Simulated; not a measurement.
# V(110) / 6.0 Å vacuum / V(110): current against voltage, part 2 of 2

Aim: the current through V(110) / 6.0 Å vacuum / V(110) against voltage, with the density solved under bias.

unnamed code; plane-wave DFT, PBE, PAW files; density and current solved under bias between two reservoirs (Landauer), atoms on ideal sites; PAW set soft_1.

So far: Starting point; Under bias.

## 2. Under bias (continued)

Electrostatic potential energy in the ca plane at fractional y = 0.000, with atoms of V within 0.2 Å of it. With pseudopotentials it is smooth inside the atoms' cores, unlike the true potential.

Ten even steps from '0' (-29 eV) to '9' (16 eV), each cell a mean:
```
99997200038999987100048999986000058999999999
88898510158988898410268988997300378999999999
88899865689988898755689888898755789999999999
88899988899988899888899888899888899999999999
88899877789988899877889888899877889999999999
88898632378988898622478988898522479999999999
99998300048999997200058999986100168999999999
99997100027999986000038999985000048999999999
```
Columns run along c (16.0 Å, from fractional 0.73 to 0.97 of the cell; values clipped at the 3rd and 97th percentile), rows up along a (2.6 Å). Atoms in or near the plane, at fractional coordinates: V at (0.77, 0.00), V at (0.83, 0.00), V at (0.90, 0.00).

Valence density in the ca plane at fractional y = 0.000, with atoms of V within 0.2 Å of it. It is the smooth field of the valence electrons, not physical close to the nuclei.

Ten steps, logarithmic in the rise over the least value, from '0' (0 e/Å³) to '9' (15 e/Å³), each cell a mean:
```
22222589852222222689742222223699731000000000
22222367632222222467532222222467520000000000
22222233322222222233322222222233210000000000
22222222222222222222222222222222110000000000
22222222222222222222222222222222210000000000
22222245422222222355422222222355310000000000
22222478742222222588732222223688620000000000
22222599852221223699842222223799731000000000
```
Columns run along c (16.0 Å, from fractional 0.73 to 0.97 of the cell), rows up along a (2.6 Å). Atoms in or near the plane, at fractional coordinates: V at (0.77, 0.00), V at (0.83, 0.00), V at (0.90, 0.00).

The biased cycles converged, and the potential of a lead differs from one period to the next by at most 39 meV, within some hundredths of an eV as wanted.

By hand: at 2 V the transmission averages 0.0154 per spin between −V/2 and V/2, so I ≈ G0 T V = 7.748×10⁻⁵ S × 0.0154 × 2 V = 2.4e-6 A, against 2.4e-6 A from the program's sum.

## 3. Differences of the sweep

This step: plane-wave DFT, PBE, PAW files; density and current solved under bias between two reservoirs (Landauer), differences of the sweep; PAW set soft_1.

dI/dV by differences against bias:

| bias (V) | dI/dV by differences (G0 a cell) |
| --- | --- |
| 0.150 | 0.0600 |
| 0.450 | -0.00286 |
| 0.800 | -0.0104 |
| 1.250 | 0.0115 |
| 1.750 | 0.0235 |

## 4. The same junction, with changed settings

The same run once more with an input made wrong on purpose.

This step: plane-wave DFT, PBE, PAW files; density and current solved under bias between two reservoirs (Landauer), atoms on ideal sites; changed: kpoints.mp_grid.grid = [8, 8, 4].

The input, input.yaml:

```yaml
crystal:
  lattice:
    - [1.513, -2.1397051199, 0.0]
    - [1.513, 2.1397051199, 0.0]
    - [0.0, 0.0, 67.0735126372]
  atoms:
    - { symbol: V, position: [0.0, 0.0, 0.1043631044] }
    - { symbol: V, position: [0.5, 0.5, 0.1362639999] }
    - { symbol: V, position: [0.0, 0.0, 0.1681648954] }
    - { symbol: V, position: [0.5, 0.5, 0.200065791] }
    - { symbol: V, position: [0.0, 0.0, 0.2319666865] }
    - { symbol: V, position: [0.5, 0.5, 0.2638675821] }
    - { symbol: V, position: [0.0, 0.0, 0.2957684776] }
    - { symbol: V, position: [0.5, 0.5, 0.3276693731] }
    - { symbol: V, position: [0.0, 0.0, 0.3595702687] }
    - { symbol: V, position: [0.5, 0.5, 0.3914711642] }
    - { symbol: V, position: [0.0, 0.0, 0.4233720597] }
    - { symbol: V, position: [0.5, 0.5, 0.4552729553] }
    - { symbol: V, position: [0.5, 0.5, 0.5447270447] }
    - { symbol: V, position: [0.0, 0.0, 0.5766279403] }
    - { symbol: V, position: [0.5, 0.5, 0.6085288358] }
    - { symbol: V, position: [0.0, 0.0, 0.6404297313] }
    - { symbol: V, position: [0.5, 0.5, 0.6723306269] }
    - { symbol: V, position: [0.0, 0.0, 0.7042315224] }
    - { symbol: V, position: [0.5, 0.5, 0.7361324179] }
    - { symbol: V, position: [0.0, 0.0, 0.7680333135] }
    - { symbol: V, position: [0.5, 0.5, 0.799934209] }
    - { symbol: V, position: [0.0, 0.0, 0.8318351046] }
    - { symbol: V, position: [0.5, 0.5, 0.8637360001] }
    - { symbol: V, position: [0.0, 0.0, 0.8956368956] }
kpoints:
  mp_grid: { grid: [8, 8, 4] }
hamiltonian:
  xc: pbe
  pseudopotentials: { kind: paw, paw: { folder: soft_1 } }
scf:
  occupations: { method: fermi_dirac, width: 0.1 }
  max_iter: 80
output:
  current_voltage:
    leads: [[5, 7], [17, 19]]
    bias: [0.3, 0.6, 1.0, 1.5, 2.0]
    kmesh: [22, 22]
    de: 0.036
    electrode_ends: [11, 12]
  write_potential: true
  write_density: true
  volumetric_format: npy
```

The run is started by

```sh
> dft run input.yaml --threads 4 --pin off --max-ram 15360MiB --backend cpu --events-out ev --progress --plain --runs-dir out
```

Numbers of over 12 decimals in the logs are rounded to 6 here.

The program printed:

```text
Error: inconsistent input (output.current_voltage, kpoints.mp_grid): the cell ends in vacuum along the current: give the mesh one point along the third vector, the same at each shift
```

Run time: 0.05 s. Hardware: 4 threads of Arm Neoverse V1, shared host; peak memory 0.058 GiB.

The program refused the input before any cycle.

The program's message: “Error: inconsistent input (output.current_voltage, kpoints.mp_grid): the cell ends in vacuum along the current: give the mesh one point along the third vector, the same at each shift”

The change that led to it: kpoints.mp_grid.grid = [8, 8, 4].

## 5. Results

| Item | Value |
| --- | --- |
| conductance at 0 V | 1.1e14 S/m² |
| current density at 0.3 V | 2.15e13 A/m² |
| current density at 0.6 V | 2.05e13 A/m² |
| current density at 1 V | 1.55e13 A/m² |
| current density at 1.5 V | 2.24e13 A/m² |
| current density at 2 V | 3.65e13 A/m² |
| voltage drop at 2 V | 1.98 V |

What this shows: The junction passes 3.6e13 A/m² at 2 V and has a conductance of 1.1e14 S/m² at 0 V. With 0.095 G0 per surface cell the junction lies between tunnelling and contact. 99.2 % of the bias falls between the cuts in the two leads at 2 V, the rest at the reservoirs. I/V changes by a factor of 0.25 from 0.3 to 2 V: the curve is uneven. I/V reads 1, 0.48, 0.22, 0.21 and 0.25 of its value at 0.3 V along the sweep, and the conductance at 0 V is 1.6 of it. The current falls between 0.3 and 1 V, a negative differential conductance; with so few voltages its onset is rough. The conductance at 0 V is 1.6 times I/V at 0.3 V: the 0 V transmission averaged over ±0.15 eV is 0.094; the step from there to 0.060 is the change of the transmission under bias. At such a bias the atoms are still frozen at their places and the functional is that of the ground state; both are approximations. The program's estimate of what unresolved edges and levels may hide is 0.34 times the current at worst; it passes a fifth at 1.5 V, so those currents, and ratios taken from them, are uncertain by as much. On every other k-point the current differs by up to 12 % (at 1.5 V), so the mesh isn't converged.

[Logs are printed without paths, hosts, clocks, repeated set-up lines and the standing remarks that a program may print on its own settings, such as how far it seeks lower states.]

[Hosts, paths, dates, database ids (printed as entryN), source tags and the programs' standing remarks are cut or masked in the printed files.]
